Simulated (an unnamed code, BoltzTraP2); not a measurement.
**Carriers in LuSb (invented, started as zincblende)**

Aim: where do the bands of LuSb (invented, started as zincblende) have their extrema, how heavy are electrons and holes, and what Seebeck coefficient follows?

Main program and level: unnamed code; DFT PBEsol, scalar-relativistic, plane waves, PAW.

### Step 1. Starting point

It takes space group F-43m (No. 216, cubic). Conventional cell: a = 7.598 Å, b = 7.598 Å, c = 7.598 Å, α = 90.00°, β = 90.00°, γ = 90.00°. Nearest to Lu lie 4 Sb at 3.29 Å. Nearest to Sb lie 4 Lu at 3.29 Å. Farther neighbours are not listed.

### Step 2. A first look on a coarse mesh

A cheap first run: it tells metal from semiconductor and sets the mesh and the occupations of what follows.

The input, input.yaml:

```yaml
crystal:
  lattice:
    - [0.0, 3.79896, 3.79896]
    - [3.79896, 0.0, 3.79896]
    - [3.79896, 3.79896, 0.0]
  atoms:
    - { symbol: Lu, position: [0.0, 0.0, 0.0] }
    - { symbol: Sb, position: [0.75, 0.75, 0.75] }
kpoints:
  mp_grid: { grid: [4, 4, 4] }
hamiltonian:
  xc: pbesol
scf:
  occupations: { method: gaussian, width: 0.1 }
output:
  forces: true
  stress: true
  eigenvalues: true
```

Command:

```sh
> dft run input.yaml --threads 2 --pin off --max-ram 5120MiB --backend cpu --events-out ev --progress --plain --runs-dir out
```

Numbers of over 12 decimals in the logs are rounded to 6 here.

What it wrote:

```text
Engine: dft, aarch64-unknown-linux-gnu
Pseudopotentials: kind: paw
Pseudopotential: Lu, paw, valence charge 25, recommended cutoff 420 eV (normal), Lu.paw
Pseudopotential: Sb, paw, valence charge 15, recommended cutoff 420 eV (normal), Sb.paw
Functional definition: PBEsol
  exchange = pbesol_x
  correlation = pbesol_c
Crystal: 2 atoms, lattice volume = 109.654 Å³
Basis set: ecut = 420 eV, 2109 PW (Γ), exchange–correlation on 72×72×72 points (8 copies of the dense FFT grid, shifted against one another)
Bands: 24, of which v1, the nominal top of the filled ones, is band 20 counted from 1 (19 counted from 0)
Symmetry: 24 space group operations
Space group: F-43m (ITA 216), of the structure as read, at distance tolerance 4.8e-5 Å
k-points: 8 of 64 (time reversal used)
Non-local potential: Lu, projectors of the file, l = 0: 3, l = 1: 2, l = 2: 2, l = 3: 3
Non-local potential: Sb, projectors of the file, l = 0: 2, l = 1: 2, l = 2: 2, l = 3: 2
PAW form: soft (Blöchl's): semilocal exchange-correlation on the pseudo side does not see the compensation charge
PAW frozen core: Lu, regenerated for the run's functional, and the local potential with it (the file was generated under x = pbe(κ = 0.804, μ = 0.219515), c = pbe(β = 0.066725))
PAW frozen core: Sb, regenerated for the run's functional, and the local potential with it (the file was generated under x = pbe(κ = 0.804, μ = 0.219515), c = pbe(β = 0.066725))
PAW one-centre angular grid: Lu, 590 points (default); XC on 64 Gauss nodes
PAW one-centre angular grid: Sb, 590 points (default); XC on 64 Gauss nodes
Initial density: superposition of atomic densities (neutral atoms: chi_scale 0, normalization atom), corrected by the library's trained network
Initial wavefunctions: pseudopotential atomic-orbital guess
Functional: x = pbesol(κ = 0.804, μ = 0.123457), c = pbesol(β = 0.046)
SCF iter   1: F=—  HF=-21019.402125 eV  |F-HF|=—  |Δ(HF+E_count)|=         —  Δρ=2.58e-3  dr2=1.32e-2  ethr=1.77e-3  ⟨swp⟩=6.2  Hψ=862  notcnv=0
preconditioner: auto → none  [insulator: Δε(μ)=1.355 eV  Ē_g=7.091 eV  σ=0.100 eV  W_gap=1.00  n_scr=14 (ndim 8)  ℏωp=16.6 eV  f_vac=0.254  D(μ)=0.00/eV (n_scr^D=0)  ε∞_Penn≈6.5]
SCF iter   2: F=—  HF=-21019.397997 eV  |F-HF|=—  |Δ(HF+E_count)|=   4.13e-3  Δρ=1.26e-3  dr2=2.34e-3  ethr=3.30e-5  ⟨swp⟩=3.0  Hψ=478  notcnv=0
SCF iter   3: F=—  HF=-21019.397248 eV  |F-HF|=—  |Δ(HF+E_count)|=   7.49e-4  Δρ=6.99e-4  dr2=3.27e-4  ethr=5.84e-6  ⟨swp⟩=3.0  Hψ=352  notcnv=0
SCF iter   4: F=—  HF=-21019.397484 eV  |F-HF|=—  |Δ(HF+E_count)|=   2.36e-4  Δρ=2.23e-4  dr2=5.61e-5  ethr=8.18e-7  ⟨swp⟩=2.0  Hψ=351  notcnv=0
SCF iter   5: F=—  HF=-21019.397507 eV  |F-HF|=—  |Δ(HF+E_count)|=   2.26e-5  Δρ=7.51e-5  dr2=7.37e-6  ethr=1.40e-7  ⟨swp⟩=2.8  Hψ=393  notcnv=0
SCF iter   6: F=—  HF=-21019.397498 eV  |F-HF|=—  |Δ(HF+E_count)|=   9.37e-6  Δρ=2.33e-5  dr2=5.35e-7  ethr=1.84e-8  ⟨swp⟩=2.5  Hψ=377  notcnv=0
SCF iter   7: F=-21019.397497 eV  HF=-21019.397497 eV  |F-HF|=2.19e-8  |Δ(HF+E_count)|=   5.33e-7  Δρ=3.63e-6  dr2=1.31e-8  ethr=2.50e-10  ⟨swp⟩=9.9  Hψ=1368  notcnv=0
SCF 1 converged in 7 iterations: F = -21019.397497 eV  dr2 = 1.31e-8
  greatest PAW one-centre occupation: 0.998 electrons in one spin orbital (limit 2), on the Lu atom at site 0 (counted from 0), in its partial waves of l = 0
SCF converged after 7 iterations
Free energy (F): -21019.397497 eV
Harris-Foulkes:  -21019.397497 eV  (|F-HF|=2.19e-8)
Internal energy: -21019.397497 eV  (E = F + TS)
E sigma→0 (E₀):  -21019.397497 eV
Fermi energy:    4.274654 eV
--- Per-component energies (eV) ---
  E_band       = -498.204273
  E_kinetic    = 614.228783
  E_local      = -10864.157781  (includes V_loc(G=0)·N_el)
  E_nonlocal   = 948.153933
  E_hartree    = 4647.467826
  E_xc         = -348.020808
  E_vxc        = -346.281710  (∫ρ·V_xc dr)
  E_paw        = -11755.714625  (= ΣΔE_a)
  E_vpaw       = -145.083687  (= ΣTr[D̂ρ^β])
  E_aug_tail   = 0.000033  (compensation charges beyond the density's cutoff)
  E_ewald      = -4262.878881
  E_core_change = 1.524025  (= ΣΔE_core)
  E_smearing   = -0.000000  (= −TS)
  E_closure    = 0.000000  (closes the sum)
  Σ components = -21019.397497   (vs F -21019.397497, Δ=0.00e0)
--- Forces (eV/Å), atoms counted from 1 ---
  atom   1  Lu    -0.00000000     0.00000000     0.00000000
  atom   2  Sb     0.00000000    -0.00000000     0.00000000
  max |Σ_I F_I| component: 1.20e-16 eV/Å
--- Stress (GPa, compression-positive) ---
       -7.322821      -0.000000      -0.000000
       -0.000000      -7.322821       0.000000
       -0.000000       0.000000      -7.322821
  P = ⅓ Tr σ = -7.3228 GPa (-73.228 kbar)
--- Band table (eV; the first three rows and the last of 8) ---
  k-point 0: bands = [... 16 lower, -1.9544, 3.4705, 3.4705, 3.4705, 4.9302, 6.2982, 6.2982, 8.7079]
  k-point 1: bands = [... 16 lower, -1.9573, 2.5035, 3.5283, 3.5283, 6.1900, 6.2365, 6.2365, 7.0271]
  k-point 2: bands = [... 16 lower, -1.9637, 1.9579, 3.5704, 3.5704, 5.8274, 6.4332, 6.4332, 7.1237]
  k-point 7: bands = [... 16 lower, -1.9714, 2.1258, 2.9540, 3.5111, 5.4213, 6.1822, 6.4075, 6.9493]
```

The job ended after 1.3 s (2 threads of Arm Neoverse V2, shared host; peak memory 0.32 GiB).

A gap read on the k-mesh alone can miss the band edges.

Numbers from this step:

| Quantity | Value |
| --- | --- |
| free energy | -21019.3975 eV |
| pressure | -7.323 GPa |
| energy per atom | -10509.6987 eV |
| volume per atom | 54.83 Å³ |
| VBM k | 0, 0.25, -0.25 |
| CBM k | 0, 0, 0 |
| gap on the ground-state mesh | 1.331 eV |
| direct gap on the ground-state mesh | 1.460 eV |

The cell starts stretched (-7.3 GPa), and the mesh shows a gap of 1.33 eV.

### Step 3. Relaxation, k-mesh 6×6×6

Gaps and masses hang on the geometry, which is therefore relaxed at this level first.

input.yaml, the sections that differ from step 2:

```yaml
kpoints:
  mp_grid: { grid: [6, 6, 6] }
scf:
  occupations: { method: gaussian, width: 0.02 }
output:
  forces: true
  stress: true
  eigenvalues: true
  write_density: true
  write_potential: true
  elf: true
  volumetric_format: npy
relax:
  adjacent_minimum: "off"
  f_tol: 0.005
  max_steps: 80
  cell: { stress_tol: 0.05 }
# crystal, hamiltonian: as in step 2
```

What it wrote:

```text
[...]
Crystal: 2 atoms, lattice volume = 109.654 Å³
Basis set: ecut = 420 eV, 2109 PW (Γ), exchange–correlation on 72×72×72 points (8 copies of the dense FFT grid, shifted against one another)
Bands: 24, of which v1, the nominal top of the filled ones, is band 20 counted from 1 (19 counted from 0)
Symmetry: 24 space group operations
[...]
k-points: 16 of 216 (time reversal used)
[...]
SCF iter   1: F=—  HF=-21019.408918 eV  |F-HF|=—  |Δ(HF+E_count)|=         —  Δρ=2.60e-3  dr2=1.31e-2  ethr=1.77e-3  ⟨swp⟩=7.1  Hψ=1877  notcnv=0
[...]
SCF iter   7: F=-21019.404135 eV  HF=-21019.404135 eV  |F-HF|=8.99e-9  |Δ(HF+E_count)|=   5.15e-7  Δρ=3.21e-6  dr2=1.30e-8  ethr=2.50e-10  ⟨swp⟩=15.6  Hψ=4780  notcnv=0
SCF 1 converged in 7 iterations: F = -21019.404135 eV  dr2 = 1.30e-8
[...]
relax step   1: F+E_penalty+E_count = -21019.40413477 eV  Δ(F+E_penalty+E_count) = +0.000e0 eV  max|allowed force component| = 1.527e-16 eV/Å  Δτ_max = 0.0000 Å  P = -7.318 GPa  Ω = 109.654 Å³  (7 SCF iters, dr2 threshold 1.00e-7 eV, accepted)
Crystal: 2 atoms, lattice volume = 94.386 Å³
Basis set: ecut = 420 eV, 1837 PW (Γ), exchange–correlation on 72×72×72 points (8 copies of the dense FFT grid, shifted against one another)
[...]
iter 1 solved again at ethr=1.21e-4 eV; its pass at ethr=3.10e-3 eV (dr2=4.82e-2 eV) is discarded
[...]
SCF iter   7: F=-21020.045719 eV  HF=-21020.045719 eV  |F-HF|=2.00e-9  |Δ(HF+E_count)|=   3.80e-7  Δρ=4.06e-6  dr2=7.33e-9  ethr=5.00e-10  ⟨swp⟩=14.8  Hψ=4222  notcnv=0
SCF 2 converged in 7 iterations: F = -21020.045719 eV  dr2 = 7.33e-9
relax step   2: F+E_penalty+E_count = -21020.04571901 eV  Δ(F+E_penalty+E_count) = -6.416e-1 eV  max|allowed force component| = 1.180e-16 eV/Å  Δτ_max = 0.0000 Å  P = -5.788 GPa  Ω = 94.386 Å³  energy of the carried Pulay correction = +2.078e-3 eV  (7 SCF iters, dr2 threshold 2.00e-7 eV, accepted)
Crystal: 2 atoms, lattice volume = 80.606 Å³
Basis set: ecut = 420 eV, 1591 PW (Γ), exchange–correlation on 72×72×72 points (8 copies of the dense FFT grid, shifted against one another)
[...]
SCF iter   7: F=-21020.402988 eV  HF=-21020.402988 eV  |F-HF|=3.90e-8  |Δ(HF+E_count)|=   4.52e-7  Δρ=7.96e-6  dr2=4.31e-8  ethr=5.00e-10  ⟨swp⟩=11.0  Hψ=3631  notcnv=0
SCF 3 converged in 7 iterations: F = -21020.402988 eV  dr2 = 4.31e-8
relax step   3: F+E_penalty+E_count = -21020.40298789 eV  Δ(F+E_penalty+E_count) = -3.573e-1 eV  max|allowed force component| = 1.642e-16 eV/Å  Δτ_max = 0.0000 Å  P = -1.887 GPa  Ω = 80.606 Å³  energy of the carried Pulay correction = +4.240e-3 eV  (7 SCF iters, dr2 threshold 2.00e-7 eV, accepted)
[...]
relax step   4: F+E_penalty+E_count = -21020.42411380 eV  Δ(F+E_penalty+E_count) = -2.113e-2 eV  max|allowed force component| = 1.330e-16 eV/Å  Δτ_max = 0.0000 Å  P = +0.818 GPa  Ω = 75.302 Å³  energy of the carried Pulay correction = +5.159e-3 eV  (7 SCF iters, dr2 threshold 2.00e-7 eV, accepted)
[...]
relax step   5: F+E_penalty+E_count = -21020.42740426 eV  Δ(F+E_penalty+E_count) = -3.290e-3 eV  max|allowed force component| = 1.943e-16 eV/Å  Δτ_max = 0.0000 Å  P = -0.057 GPa  Ω = 76.830 Å³  energy of the carried Pulay correction = +4.889e-3 eV  (6 SCF iters, dr2 threshold 2.00e-7 eV, accepted)
[...]
relax step   6: F+E_penalty+E_count = -21020.42744080 eV  Δ(F+E_penalty+E_count) = -3.654e-5 eV  max|allowed force component| = 1.769e-16 eV/Å  Δτ_max = 0.0000 Å  P = -0.001 GPa  Ω = 76.728 Å³  energy of the carried Pulay correction = +4.907e-3 eV  (5 SCF iters, dr2 threshold 8.19e-9 eV, accepted)
Basis set: ecut = 420 eV, 1459 PW (Γ), exchange–correlation on 64×64×64 points (8 copies of the dense FFT grid, shifted against one another)
[...]
SCF iter   7: F=-21020.424949 eV  HF=-21020.424949 eV  |F-HF|=7.28e-12  |Δ(HF+E_count)|=  9.46e-11  Δρ=6.67e-8  dr2=1.35e-12  ethr=1.00e-12  ⟨swp⟩=8.2  Hψ=2675  notcnv=0
SCF 7 converged in 7 iterations: F = -21020.424949 eV  dr2 = 1.35e-12
relax step   7: F+E_penalty+E_count = -21020.42494911 eV  Δ(F+E_penalty+E_count) = +2.492e-3 eV  max|allowed force component| = 1.793e-16 eV/Å  Δτ_max = 0.0000 Å  P = -0.026 GPa  Ω = 76.728 Å³  stress off target by 2.59e-2 GPa  SCF on the basis re-selected at this cell (its energy is not comparable with the rows above)  (7 SCF iters)
basis re-selected at this cell: Δ(F+E_penalty+E_count) = +2.492e-3 eV, ΔP = -0.024 GPa vs the last step (what re-selecting the basis moved, of the pressure what is left beyond the Pulay correction that the steps carried, after the strain that the cell walked since its last selection, with what the two solves' SCF thresholds leave and, on support functions, any second-order correction that the steps lacked; it is no measure of the basis error at this ecutwfc). The dense FFT grid was sized anew with the basis: this SCF ran on 32×32×32 points, the steps before it on 36×36×36, so part of this shift can come from that change (see relax.cell in the input reference). [rest of the remark cut]
SCF converged after 7 iterations
Free energy (F): -21020.424949 eV
[...]
Internal energy: -21020.424949 eV  (E = F + TS)
E sigma→0 (E₀):  -21020.424949 eV
Fermi energy:    7.597890 eV
[...]
--- Stress (GPa, compression-positive) ---
       -0.025860      -0.000000      -0.000000
       -0.000000      -0.025860      -0.000000
       -0.000000      -0.000000      -0.025860
  P = ⅓ Tr σ = -0.0259 GPa (-0.259 kbar)
--- Band table (eV; the first three rows and the last of 16) ---
  k-point 0: bands = [... 16 lower, 2.3920, 6.4542, 6.4542, 6.4542, 9.6692, 10.0590, 10.0590, 13.6463]
  k-point 1: bands = [... 16 lower, 2.3930, 5.8523, 6.5210, 6.5210, 9.9417, 9.9417, 10.5767, 12.1805]
  k-point 2: bands = [... 16 lower, 2.3903, 5.0356, 6.6264, 6.6264, 10.0075, 10.0075, 10.3550, 11.6669]
  k-point 15: bands = [... 16 lower, 2.3840, 4.9088, 6.0459, 6.7498, 8.5195, 9.8535, 10.4583, 11.0317]
--- Relaxed structure (6 steps of the walk, 6 accepted, 1 SCFs on fresh bases) ---
  F+E_penalty+E_count = -21020.42494911 eV   max|allowed force component| = 1.793e-16 eV/Å   (the final SCF, on the basis selected at the relaxed cell)
  cell:  # Å, volume = 76.7282 Å³
    - [0, 3.372679, 3.372679]
    - [3.372679, 0, 3.372679]
    - [3.372679, 3.372679, 0]
  atoms:
    - { symbol: Lu, position: [0, 0, 0] }
    - { symbol: Sb, position: [0.75, 0.75, 0.75] }
```

It took 20 s on 2 threads; peak memory 0.41 GiB; 38 s of CPU time.

The steps of the relaxation:

```tsv
step	energy less that of the first step (eV)	largest force component (eV/Å)	pressure (GPa)	volume (Å³)
1	0.0000	0.0000	-7.32	109.65
2	-0.6416	0.0000	-5.79	94.39
3	-0.9989	0.0000	-1.89	80.61
4	-1.0200	0.0000	0.82	75.30
5	-1.0233	0.0000	-0.06	76.83
6	-1.0233	0.0000	0.00	76.73
7*	-1.0208	0.0000	-0.03	76.73
```

Relaxation steps marked * repeat the geometry before them on a plane-wave basis chosen anew for their cell, so energy and pressure can jump there.

The run keeps the 24 symmetry operations that it works with, so distortions that break them were not tested.

```tsv
conventional cell, symmetrised	before	after	change
a (Å)	7.598	6.745	-11.2 %
b (Å)	7.598	6.745	-11.2 %
c (Å)	7.598	6.745	-11.2 %
volume (Å³/atom)	54.83	38.36	-30.0 %
```

Final coordinates:

```
Lu Sb
1.0
     0.00000    3.37268    3.37268
     3.37268    0.00000    3.37268
     3.37268    3.37268    0.00000
Lu Sb
1 1
Direct
  0.00000 0.00000 0.00000
  0.75000 0.75000 0.75000
```

This step gave:

```yaml
free_energy: -21020.4249 eV
pressure: -0.02586 GPa
energy_per_atom: -10510.2125 eV
volume_per_atom: 38.36 Å³
vbm_k: 0, -0.5, -0.5
cbm_k: 0, -0.5, -0.5
gap_on_the_ground_state_mesh: 1.450 eV
direct_gap_on_the_ground_state_mesh: 1.450 eV
```

ELF in the ac plane of the cell as run, not the conventional one, at fractional y = 0.750, with atoms of Sb within 0.2 Å of it. It is the smooth field of the valence electrons, not physical close to the nuclei.

Values, 14 rows by 14 columns, each cell a mean:
```
0.16 0.12 0.14 0.11 0.18 0.52 0.66 0.45 0.34 0.30 0.34 0.48 0.63 0.49
0.45 0.16 0.07 0.06 0.17 0.51 0.66 0.42 0.23 0.09 0.10 0.25 0.45 0.63
0.66 0.42 0.14 0.06 0.15 0.48 0.67 0.44 0.22 0.03 0.00 0.05 0.25 0.48
0.58 0.63 0.36 0.11 0.13 0.40 0.66 0.53 0.32 0.08 0.00 0.00 0.10 0.34
0.48 0.63 0.52 0.21 0.10 0.24 0.53 0.62 0.45 0.27 0.08 0.03 0.09 0.30
0.47 0.61 0.56 0.29 0.10 0.12 0.32 0.57 0.58 0.45 0.32 0.22 0.23 0.34
0.56 0.64 0.56 0.32 0.11 0.06 0.13 0.38 0.57 0.62 0.53 0.44 0.42 0.45
0.69 0.66 0.53 0.29 0.11 0.05 0.05 0.13 0.32 0.53 0.66 0.67 0.66 0.66
0.51 0.47 0.37 0.21 0.09 0.05 0.05 0.06 0.12 0.24 0.40 0.48 0.51 0.52
0.18 0.17 0.14 0.11 0.09 0.09 0.11 0.11 0.10 0.10 0.13 0.15 0.17 0.18
0.15 0.11 0.06 0.06 0.11 0.21 0.29 0.32 0.29 0.21 0.11 0.06 0.06 0.11
0.31 0.29 0.15 0.06 0.14 0.37 0.53 0.56 0.56 0.52 0.36 0.14 0.07 0.14
0.32 0.42 0.29 0.11 0.17 0.47 0.66 0.64 0.61 0.63 0.63 0.42 0.16 0.12
0.19 0.32 0.31 0.15 0.18 0.51 0.69 0.56 0.47 0.48 0.58 0.66 0.45 0.16
```
Columns run along a (4.8 Å), rows up along c (4.8 Å). Atoms in or near the plane, at fractional coordinates: Sb at (0.75, 0.75).

Electrostatic potential energy in the ac plane of the cell as run, not the conventional one, at fractional y = 0.750, with atoms of Sb within 0.2 Å of it. With pseudopotentials it is smooth inside the atoms' cores, unlike the true potential.

Values in eV, 14 rows by 14 columns, each cell a mean:
```
  4   1  -1   1   4   6   5  -5 -13 -15 -12  -3   4   6
  7   5   4   4   6   7   5  -8 -17 -18 -18 -16  -6   4
  7   8   8   7   8   8   6  -6 -17 -18 -17 -18 -16  -3
  4   9  10  10  10  10   9   1 -13 -18 -16 -17 -18 -12
  0   8  11  11  11  11  11   8  -3 -15 -18 -18 -18 -15
  0   8  11  12  12  12  12  10   7  -3 -13 -17 -17 -13
  3   8  11  12  12  12  12  12  10   8   1  -6  -8  -5
  7   9  11  12  12  12  12  12  12  11   9   6   5   5
  7   8  10  11  12  12  12  12  12  11  10   8   7   6
  4   6   8  10  11  12  12  12  12  11  10   8   6   4
 -1   1   4   7  10  11  12  12  12  11  10   7   4   1
 -6  -5  -1   4   8  10  11  11  11  11  10   8   4  -1
 -6  -9  -5   1   6   8   9   8   8   8   9   8   5   1
 -2  -6  -6  -1   4   7   7   3   0   0   4   7   7   4
```
Columns run along a (4.8 Å; values clipped at the 3rd and 97th percentile), rows up along c (4.8 Å). Atoms in or near the plane, at fractional coordinates: Sb at (0.75, 0.75).

Valence density in the ac plane of the cell as run, not the conventional one, at fractional y = 0.750, with atoms of Sb within 0.2 Å of it. It is the smooth field of the valence electrons, not physical close to the nuclei.

Values in e/Å³, 14 rows by 14 columns, each cell a mean:
```
 0  0  0  0  0  0  0  1  1  1  1  1  0  0
 0  0  0  0  0  0  0  1  2  5  5  2  1  0
 0  0  0  0  0  0  0  1  2  9 16  8  2  1
 0  0  0  0  0  0  0  0  1  6 18 16  5  1
 0  0  0  0  0  0  0  0  1  2  6  9  5  1
 0  0  0  0  0  0  0  0  0  1  1  2  2  1
 0  0  0  0  0  0  0  0  0  0  0  1  1  1
 0  0  0  0  0  0  0  0  0  0  0  0  0  0
 0  0  0  0  0  0  0  0  0  0  0  0  0  0
 0  0  0  0  0  0  0  0  0  0  0  0  0  0
 0  0  0  0  0  0  0  0  0  0  0  0  0  0
 0  0  0  0  0  0  0  0  0  0  0  0  0  0
 0  1  0  0  0  0  0  0  0  0  0  0  0  0
 0  0  0  0  0  0  0  0  0  0  0  0  0  0
```
Columns run along a (4.8 Å), rows up along c (4.8 Å). Atoms in or near the plane, at fractional coordinates: Sb at (0.75, 0.75).

### Step 4. Relaxing the structure, k-mesh 8×8×8

This relaxation starts from the cell in which the run before ended, with a plane-wave basis chosen for that cell.

input.yaml, the sections that differ from step 3:

```yaml
crystal:
  lattice:
    - [0.0, 3.3726785384, 3.3726785384]
    - [3.3726785384, 0.0, 3.3726785384]
    - [3.3726785384, 3.3726785384, 0.0]
  atoms:
    - { symbol: Lu, position: [0.0, 0.0, 0.0] }
    - { symbol: Sb, position: [0.75, 0.75, 0.75] }
kpoints:
  mp_grid: { grid: [8, 8, 8] }
# hamiltonian, scf, output, relax: as in step 3
```

What it wrote:

```text
[...]
Crystal: 2 atoms, lattice volume = 76.728 Å³
Basis set: ecut = 420 eV, 1459 PW (Γ), exchange–correlation on 64×64×64 points (8 copies of the dense FFT grid, shifted against one another)
Bands: 24, of which v1, the nominal top of the filled ones, is band 20 counted from 1 (19 counted from 0)
Symmetry: 24 space group operations
[...]
k-points: 29 of 512 (time reversal used)
[...]
k-point 28: bands = [... 16 lower, 2.3834, 5.1762, 5.6592, 6.7141, 8.5791, 10.0107, 10.3754, 11.0775]
--- Relaxed structure (1 steps of the walk, 1 accepted, 1 SCFs on fresh bases) ---
[...]
cell:  # Å, volume = 76.7282 Å³
    - [0.0, 3.3726785384, 3.3726785384]
    - [3.3726785384, 0.0, 3.3726785384]
    - [3.3726785384, 3.3726785384, 0.0]
  atoms:
    - { symbol: Lu, position: [0.0, 0.0, 0.0] }
    - { symbol: Sb, position: [0.750000, 0.750000, 0.750000] }
[key lines of the parts left out:]
SCF converged after 5 iterations
Free energy (F): -21020.425204 eV
Fermi energy:    7.597673 eV
P = ⅓ Tr σ = -0.0263 GPa (-0.263 kbar)
```

It took 8.7 s on 2 threads; peak memory 0.4 GiB; 17 s of CPU time.

Little changed from the start: no atom moved by 0.005 Å and no cell edge by 0.1 %.

Numbers from this step:

```yaml
free_energy: -21020.4252 eV
pressure: -0.02626 GPa
energy_per_atom: -10510.2126 eV
gap_on_the_ground_state_mesh: 1.451 eV
direct_gap_on_the_ground_state_mesh: 1.451 eV
```

The value for the gap on the ground-state mesh stays at 1.45 eV, as in step 3 (changed since: k-mesh 8×8×8).

[end of part 1 of 3]

[Launcher and loader lines and one remark on files are left out of these logs.]

[Logs are printed without paths, hosts, clocks, repeated set-up lines and the standing remarks that a program may print on its own settings, such as how far it seeks lower states.]

[Hosts, paths, dates, database ids (printed as entryN), source tags and the programs' standing remarks are cut or masked in the printed files.]
